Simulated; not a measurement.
# Vacuum-level step and gap of two chlorinated SiC sheets (Cl-SiC-Cl, chair form, AA stacking) stacked the same way up

A silicon carbide sheet with chlorine on both sides has one face where chlorine is bound to silicon and one where it is bound to carbon. Such a sheet carries a dipole, and an electron leaving through one face needs a different energy from one leaving through the other. Anyone choosing contacts, or hoping to separate electrons from holes in a stack, needs the size and sign of this step. Three things are asked: the step of one sheet, the step and gap of two sheets stacked the same way up, and the charge that would have to move between them to explain a full calculation. The first attempt below contains an error, which is found and corrected further on.

The compound is treated as hypothetical: its cells were built from a structure type and relaxed by computation.

## The potential across a neutral sheet

Let $\bar\rho(z)$ be the charge density averaged over the cell area $A$ at height $z$. In-plane derivatives average to zero by periodicity, so Poisson's equation becomes

$$\frac{d^2\phi}{dz^2}=-\frac{\bar\rho(z)}{\varepsilon_0}.$$

Start at $z_1$, below the layer, with no applied field. One integration gives

$$\frac{d\phi}{dz}=-\frac{1}{\varepsilon_0}\int_{z_1}^{z}\bar\rho(z')\,dz'.$$

Above the layer this integral is the total charge, which is zero, so the field vanishes there too. Integrating again up to $z_2$, above the layer, and exchanging the order of integration,

$$\phi(z_2)-\phi(z_1)=-\frac{1}{\varepsilon_0}\int_{z_1}^{z_2}(z_2-z')\,\bar\rho(z')\,dz'.$$

The term in $z_2$ drops out by neutrality. With $p=A\int z\bar\rho\,dz$, the remainder is Helmholtz's result:

$$\phi(z_2)-\phi(z_1)=\frac{p}{\varepsilon_0A}.$$

| quantity | symbol | value | unit | origin |
| --- | --- | --- | --- | --- |
| dipole of a cell of the monolayer along the upward normal | $p$ | −0.008966 | e Å | computed [1] |
| area of its cell | $A$ | 9.147 | Å² | computed [1] |
| distance between its outer atomic planes | $t$ | 4.419 | Å | computed [1] |
| sheets in the stack | $n$ | 2 | – | from the cell |
| distance between the mid-planes of neighbouring sheets | $d$ | 7.421 | Å | computed [1] |
| dipole per unit field of the monolayer's cell, small fields | $\alpha$ | 0.2830 | e Å²/V | computed [2] |
| computed step of the stack | $\Delta_n^{ref}$ | 0.3692 | eV | computed [1] |
| gap of the monolayer | $E_{g,1}$ | 2.238 | eV | computed [1] |
| area of the stack's cell | $A_s$ | 9.137 | Å² | computed [1] |

[1] Computed: unnamed code, plane-wave DFT, PBE-D3(BJ), built-in PAW.

[2] Computed: unnamed code, plane-wave DFT, PBE-D3(BJ), built-in PAW; response to a field along the normal, atoms held.

Constants: $\varepsilon_0$ = 8.8542×10⁻¹² F/m; $e$ = 1.6022×10⁻¹⁹ C; $c$ = 2.9979×10⁸ m/s.

## First attempt at the single sheet

With lengths in Å and charges in units of $e$, the vacuum permittivity is

$$\tilde\varepsilon_0=\frac{8.8542\times10^{-12}}{1.6022\times10^{-19}}\times10^{-10}=0.005526\ e/(\text{V Å}).$$

The vacuum level above the layer less that below is then

$$\Delta_1=\frac{p}{\tilde\varepsilon_0A}=\frac{-0.008966}{0.005526\times9.147}=-0.1774\ \text{eV}.$$

The sign can be checked without any formula. The dipole is negative along the upward normal, so it points down and its negative end is on top. An electron is repelled by the negative end, so the vacuum level must be higher above the layer. The result says it is lower.

## The fault and its repair

The integration was sound, but it gave the electrostatic potential, which is the energy per unit positive charge. An electron has charge $-e$, so its energy steps the other way:

$$\Delta_1=-\frac{e\,p}{\varepsilon_0A}=-\frac{-0.008966}{0.005526\times9.147}=0.1774\ \text{eV}.$$

The level is now lower on the side to which the dipole points, as it must be. In the computed cell the upper face is the one where chlorine is bound to silicon, so the vacuum level is higher outside that face.

In debye, with $1\ \text{D}=10^{-21}/c$ C m, the dipole is

$$p_D=(-0.008966)(1.6022\times10^{-19})(10^{-10})(2.9979\times10^{8})(10^{21})=-0.0431\ \text{D}.$$

This is small for such polar bonds. By electronegativity, the silicon–chlorine bond dipole opposes those of the carbon–chlorine bond and the buckled silicon–carbon layer, so $p$ is a small remainder. Spread over the span of the atoms, the step would still mean a considerable average field:

$$F_{in}=\frac{|\Delta_1|}{t}=\frac{0.1774}{4.419}\times10=0.401\ \text{V/nm}.$$

## Two sheets

Assume that each sheet keeps the charge density it has when free. Shifting a neutral sheet upwards does not change its dipole, and its averaged field outside is zero, so the steps add:

$$\Delta_n=n\Delta_1=2\times0.1774=0.3548\ \text{eV}.$$

The bands of the upper sheet ride one step above those of the lower. If the states of the two sheets do not mix, the highest filled level belongs to the top sheet and the lowest empty level to the bottom one. The gap therefore shrinks by $n-1$ steps:

$$E_{g,n}=E_{g,1}-(n-1)|\Delta_1|=2.238-0.1774=2.06\ \text{eV}.$$

## The charge equivalent to the missing step

Suppose $q$ electrons per cell move from the mid-plane of the lower sheet to that of the upper. Between these planes they make a field of size $F=q/(\tilde\varepsilon_0A)$ and a bare step $Fd$, which raises the electron's energy above. The two half-sheets lying in this field polarise together like one whole sheet, with dipole $\alpha F$. By Helmholtz's result this takes away a step $F\ell$, where

$$\ell=\frac{\alpha}{\tilde\varepsilon_0A}=\frac{0.2830}{0.005526\times9.147}=5.599\ \text{Å}.$$

The screened spacing is

$$d_{eff}=d-\ell=7.421-5.599=1.82\ \text{Å}.$$

The computed step of the stack exceeds the sum by $0.3692-0.3548=0.01440$ eV, so

$$q=\frac{(\Delta_n^{ref}-\Delta_n)\,\tilde\varepsilon_0A}{(n-1)\,d_{eff}}=\frac{0.01440\times0.005526\times9.147}{1.82}=4.00\times10^{-4}$$

electrons per cell, or as a sheet density

$$n_s=\frac{4.00\times10^{-4}}{9.147}\times10^{16}=4.37\times10^{11}\ \text{cm}^{-2}.$$

The wrong sign would have left $0.3692+0.3548=0.7240$ eV to explain, and a charge some fifty times too large.

| step | symbol | value | unit |
| --- | --- | --- | --- |
| vacuum permittivity in e/(V Å) | $\tilde\varepsilon_0$ | 0.005526 | e/(V Å) |
| vacuum level above less below, one sheet | $\Delta_1$ | 0.1774 | eV |
| the dipole in debye | $p_D$ | −0.0431 | D |
| mean field that the step would mean over the atoms' span | $F_{in}$ | 0.401 | V/nm |
| step of the stack if the sheets add | $\Delta_n$ | 0.3548 | eV |
| screening length | $\ell$ | 5.599 | Å |
| screened spacing | $d_{eff}$ | 1.82 | Å |
| electrons a cell that have moved to the upper side of each gap, from the missing step | $q$ | 4.00×10⁻⁴ | e |
| as a sheet density | $n_s$ | 4.37×10¹¹ | cm⁻² |
| gap of the staircase | $E_{g,n}$ | 2.06 | eV |

| quantity | by hand | reference | unit | hand value less reference |
| --- | --- | --- | --- | --- |
| vacuum step of the stack | 0.3548 | 0.3692 (a) | eV | −0.014 (−3.9 %) |
| gap of the stack (a negative value means overlapping bands) | 2.06 | 2.03 (a) | eV | +0.030 |

(a) Full calculation, as in [1].

## What the comparison shows

The reference is a plane-wave density-functional calculation (PBE-D3(BJ)) of the whole stack, not a measurement. For one sheet, Helmholtz's relation is an identity of such a calculation. What is tested is additivity, and it holds to about 4 %, with the estimate low.

The charge $q$ restates this miss through a plate model and is not evidence of a real transfer. The stack keeps a gap, so no free carriers need move. If they did, they would fall from the upper sheet's valence band to the lower sheet's conduction band and reduce the step, whereas the computed step is larger than the sum.

Overlap and polarisation where the chlorine planes face each other are the likelier cause; this is argued, not shown. Relaxation of the atoms is unlikely to be the main cause: in the full calculation the distances between atomic planes within each sheet change by only about 0.0003 Å on stacking. The smaller cell area of the stack, 9.137 Å², acts in the right direction but accounts for only about 0.1 %.

The estimated gap is 0.030 eV too large. The full calculation shows that the highest filled levels of the two sheets lie about one step apart, as in the staircase, but the lowest empty ones lie about 0.32 eV apart, nearly two steps. The empty states therefore mix, which pushes the lowest of them down and narrows the gap.

## Where the formulas hold

- **Number of sheets.** The staircase needs a positive gap. With these values it closes at about fourteen sheets. Beyond that, electrons pass from the top sheet to the bottom one and the total step stops growing in proportion to $n$. A semilocal functional usually makes the gap too small, so a real stack should close later.
- **Temperature.** At room temperature the thermal energy, about 0.03 eV, is far below the gap, and thermal carriers are negligible. They matter only as the staircase nears closure.
- **Doping.** Carriers transferred between neighbouring sheets at the density $n_s$ already change the step by 0.01440 eV. At densities of $10^{13}\ \text{cm}^{-2}$ the step must be found together with the carrier distribution, from Poisson's equation and the band filling.
- **Coupling.** Mixing between neighbouring sheets must be weak compared with $\Delta_1$. Otherwise the band edges no longer belong to single sheets, and the bands of the whole stack must be computed. Here the highest filled levels meet this condition, but the lowest empty ones do not, so the staircase gap is only an estimate.
- **Width.** The flake must be much wider than the stack is thick, and the vacuum levels are those close to its faces. Near the edges, or far from a finite flake, the full three-dimensional field of the dipoles takes over.

Measured cost of this study's runs, whether or not they are used above (PBE-D3(BJ), SiCCl2, cutoff 420 eV), on shared hosts:

| run | atoms | k-mesh | hardware | runs | wall time |
| --- | --- | --- | --- | --- | --- |
| SCF, bands and DOS | 8 | 18×18×1 | 2 threads of Intel Xeon Platinum 8375C at 2.90GHz (Ice Lake) | 1 | 53 s |
| relaxation of atoms | 8 | 12×12×1 | 2 threads of Intel Xeon Platinum 8375C at 2.90GHz (Ice Lake) | 2 | 15 to 18 s each |
| SCF, bands and DOS | 4 | 18×18×1 | 2 threads of Intel Xeon Platinum 8488C (Sapphire Rapids) | 2 | 37 to 39 s each |
| SCF and bands | 4 | 18×18×1 | 2 threads of Intel Xeon Platinum 8488C (Sapphire Rapids) | 4 | 11 to 13 s each |
| relaxation of atoms | 4 | 12×12×1 | 2 threads of Intel Xeon Platinum 8488C (Sapphire Rapids) | 2 | 10 to 12 s each |
